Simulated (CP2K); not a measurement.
# Core excitations of trifluoromethylacetaldehyde, part 2 of 2

Where do the core excitations of trifluoromethylacetaldehyde lie (F K edge), and which settings decide that?

CP2K 2026.2; core excitations of trifluoromethylacetaldehyde by linear-response TDDFT with core-valence separation.

So far. Step 2 (Relaxing the start structure): The optimisation converged. Bond lengths (Å): O1–C2 1.214, C2–C3 1.516, C3–C4 1.511, C4–F5 1.367, C4–F6 1.376, C4–F7 1.374, C–H 1.096 to 1.115. Step 4 (GW2X correction, F K edge): Against PBEh(45%) in aug-cc-pVDZ, the leading line moves by +6.53 eV, to 690.67 eV.

### 5. Another functional, F K edge

Level of this step: core excitations by linear-response TDDFT with core-valence separation, all-electron GAPW, PBE (CP2K).

Changed: functional from PBEh(45%) to PBE.

run.inp reads:

```
&GLOBAL
  PROJECT mol
  RUN_TYPE ENERGY
  PRINT_LEVEL LOW
  PREFERRED_DIAG_LIBRARY SCALAPACK
&END GLOBAL
&FORCE_EVAL
  &DFT
    BASIS_SET_FILE_NAME EMSL_BASIS_SETS
    POTENTIAL_FILE_NAME POTENTIAL
    AUTO_BASIS RI_XAS MEDIUM
    CHARGE 0
    &MGRID
      CUTOFF 300
      REL_CUTOFF 50
      NGRIDS 5
    &END MGRID
    &QS
      METHOD GAPW
    &END QS
    &POISSON
      PERIODIC NONE
      PSOLVER WAVELET
    &END POISSON
    &SCF
      SCF_GUESS ATOMIC
      EPS_SCF 1.0E-07
      MAX_SCF 60
    &END SCF
    &XC
      &XC_FUNCTIONAL
        &PBE
        &END PBE
      &END XC_FUNCTIONAL
    &END XC
    &XAS_TDP
      &DONOR_STATES
        DEFINE_EXCITED BY_INDEX
        ATOM_LIST 5
        STATE_TYPES 1s
        N_SEARCH 7
        LOCALIZE
      &END DONOR_STATES
      TAMM_DANCOFF T
      N_EXCITED 30
      GRID F 150 200
      &KERNEL
        RI_REGION 3
        &XC_FUNCTIONAL
          &PBE
          &END PBE
        &END XC_FUNCTIONAL
      &END KERNEL
    &END XAS_TDP
    &LOCALIZE
    &END LOCALIZE
  &END DFT
  &SUBSYS
    &CELL
      ABC 13 13 13
      PERIODIC NONE
    &END CELL
    &TOPOLOGY
      &CENTER_COORDINATES
      &END CENTER_COORDINATES
    &END TOPOLOGY
    &COORD
      O     2.392965    0.171363   -0.576719
      C     1.390436    0.335131    0.088929
      C     0.195617   -0.593815   -0.002792
      C    -1.112455    0.158010   -0.076952
      F    -2.164025   -0.714642   -0.126703
      F    -1.278163    0.967482    1.023282
      F    -1.187157    0.965942   -1.185451
      H     1.308125    1.173446    0.819462
      H     0.296983   -1.252605   -0.872457
      H     0.157676   -1.210311    0.909401
    &END COORD
    &KIND O
      BASIS_SET aug-cc-pVDZ
      POTENTIAL ALL
    &END KIND
    &KIND C
      BASIS_SET aug-cc-pVDZ
      POTENTIAL ALL
    &END KIND
    &KIND F
      BASIS_SET aug-cc-pVDZ
      POTENTIAL ALL
    &END KIND
    &KIND H
      BASIS_SET aug-cc-pVDZ
      POTENTIAL ALL
    &END KIND
  &END SUBSYS
&END FORCE_EVAL
```

Run with:

```
$ OMP_NUM_THREADS=2 cp2k.psmp -i run.inp -o run.out
```

Numbers of over 12 decimals in the logs are rounded to 6 here.

The log of the run:

```text
 [... SCF ...]
 Total energy:                                              -490.442835
 [...]
  # Start of calculations for donor state of type 1s for atom   5 of kind F
    The following localized MO(s) have been associated with the donor state(s)
    based on the overlap with the components of a minimal STO basis:
                                             Spin   MO index     overlap(sum)
                                                1          2          0.99693
    The next best overlap for spin 1 is 0.00000 for MO with index    1
    Mulliken population analysis retricted to the associated MO(s) yields:
                                                  Spin  MO index     charge
                                                     1         2      0.997
    Calculations done:
    First singlet XAS excitation energy (eV):                659.364837
  !===========================================================================!
  !     End of TDDFPT driven X-rays absorption spectroscopy calculations      !
  !===========================================================================!
 ENERGY| Total FORCE_EVAL ( QS ) energy [hartree]           -490.442835
```

Wall time 46 s (2 threads of Arm Neoverse V1, shared host); peak memory 1.2 GiB; 72 s of CPU time.

For F5 the rule picks another line of the list in the two runs, so no shift is given.

### 6. Another basis, F K edge

Changed: basis from aug-cc-pVDZ to 6-31G*.

run.inp reads:

```
&GLOBAL
  PROJECT mol
  RUN_TYPE ENERGY
  PRINT_LEVEL LOW
  PREFERRED_DIAG_LIBRARY SCALAPACK
&END GLOBAL
&FORCE_EVAL
  &DFT
    BASIS_SET_FILE_NAME EMSL_BASIS_SETS
    POTENTIAL_FILE_NAME POTENTIAL
    AUTO_BASIS RI_XAS MEDIUM
    CHARGE 0
    &MGRID
      CUTOFF 300
      REL_CUTOFF 50
      NGRIDS 5
    &END MGRID
    &QS
      METHOD GAPW
    &END QS
    &POISSON
      PERIODIC NONE
      PSOLVER WAVELET
    &END POISSON
    &SCF
      SCF_GUESS ATOMIC
      EPS_SCF 1.0E-07
      MAX_SCF 60
    &END SCF
    &XC
      &XC_FUNCTIONAL
        &HYB_GGA_XC_PBEH
          _BETA 0.45
        &END HYB_GGA_XC_PBEH
      &END XC_FUNCTIONAL
      &HF
        FRACTION 0.45
        &MEMORY
          MAX_MEMORY 4800
        &END MEMORY
      &END HF
    &END XC
    &XAS_TDP
      &DONOR_STATES
        DEFINE_EXCITED BY_INDEX
        ATOM_LIST 5
        STATE_TYPES 1s
        N_SEARCH 7
        LOCALIZE
      &END DONOR_STATES
      TAMM_DANCOFF T
      N_EXCITED 30
      GRID F 150 200
      &KERNEL
        RI_REGION 3
        &XC_FUNCTIONAL
          &HYB_GGA_XC_PBEH
            _BETA 0.45
          &END HYB_GGA_XC_PBEH
        &END XC_FUNCTIONAL
        &EXACT_EXCHANGE
          FRACTION 0.45
        &END EXACT_EXCHANGE
      &END KERNEL
    &END XAS_TDP
    &LOCALIZE
    &END LOCALIZE
  &END DFT
  &SUBSYS
    &CELL
      ABC 13 13 13
      PERIODIC NONE
    &END CELL
    &TOPOLOGY
      &CENTER_COORDINATES
      &END CENTER_COORDINATES
    &END TOPOLOGY
    &COORD
      O     2.392965    0.171363   -0.576719
      C     1.390436    0.335131    0.088929
      C     0.195617   -0.593815   -0.002792
      C    -1.112455    0.158010   -0.076952
      F    -2.164025   -0.714642   -0.126703
      F    -1.278163    0.967482    1.023282
      F    -1.187157    0.965942   -1.185451
      H     1.308125    1.173446    0.819462
      H     0.296983   -1.252605   -0.872457
      H     0.157676   -1.210311    0.909401
    &END COORD
    &KIND O
      BASIS_SET 6-31G*
      POTENTIAL ALL
    &END KIND
    &KIND C
      BASIS_SET 6-31G*
      POTENTIAL ALL
    &END KIND
    &KIND F
      BASIS_SET 6-31G*
      POTENTIAL ALL
    &END KIND
    &KIND H
      BASIS_SET 6-31G*
      POTENTIAL ALL
    &END KIND
  &END SUBSYS
&END FORCE_EVAL
```

The log of the run:

```text
 [... SCF ...]
 Total energy:                                              -490.378955
 [...]
  # Start of calculations for donor state of type 1s for atom   5 of kind F
    The following localized MO(s) have been associated with the donor state(s)
    based on the overlap with the components of a minimal STO basis:
                                             Spin   MO index     overlap(sum)
                                                1          2          0.99882
    The next best overlap for spin 1 is 0.00000 for MO with index    1
    Mulliken population analysis retricted to the associated MO(s) yields:
                                                  Spin  MO index     charge
                                                     1         2      0.999
    Calculations done:
    First singlet XAS excitation energy (eV):                683.992179
  !===========================================================================!
  !     End of TDDFPT driven X-rays absorption spectroscopy calculations      !
  !===========================================================================!
 ENERGY| Total FORCE_EVAL ( QS ) energy [hartree]           -490.378955
```

Elapsed: 40 s, on 2 threads; peak memory 1.2 GiB.

Against PBEh(45%) in aug-cc-pVDZ, the leading line moves by -0.15 eV, to 683.99 eV. The next line of F5 over the strength cut lies 1.06 eV higher, against 0.86.

```csv
atom,energy (eV),states,"strength, one atom"
F5 (bonded to C),683.99,1,0.0284
,685.05,1,0.0156
,686.83,1,0.0075
,687.84,1,0.0040
```

### 7. The F K edge level by level

| level | exact exchange (%) | F5 (eV) |
| --- | --- | --- |
| PBE | 0 | 664.78* |
| PBEh(45%) | 45 | 684.14 |
| PBEh(45%) + GW2X | 45 | 690.67 |

Leading lines; a star marks one with a weaker line over the strength cut below it.

### 8. Outcome

```json
{
 "F 1s ionisation energy, PBEh(45%) + GW2X": "F5 693.82 eV",
 "F K edge, leading lines, PBEh(45%) + GW2X": "F5 690.67 eV"
}
```

In words: Lines are vertical, at one geometry, with no vibrational structure. GW2X ionisation energies and lines can be off by 1 to 2 eV either way, and a good line position may hide errors that cancel. Atoms with the same bonds but other surroundings in this conformer are left out. These values hold no scalar relativity, about 0.7 eV for F 1s. Rydberg lines, and the discretised continuum above threshold, depend on the basis and the box.

[Banner, clock and machine lines of the logs are left out without a mark of their own.]

[Logs are printed without paths, hosts, clocks, repeated set-up lines and the standing remarks that a program may print on its own settings, such as how far it seeks lower states.]

[Hosts, paths, dates, database ids (printed as entryN), source tags and the programs' standing remarks are cut or masked in the printed files.]
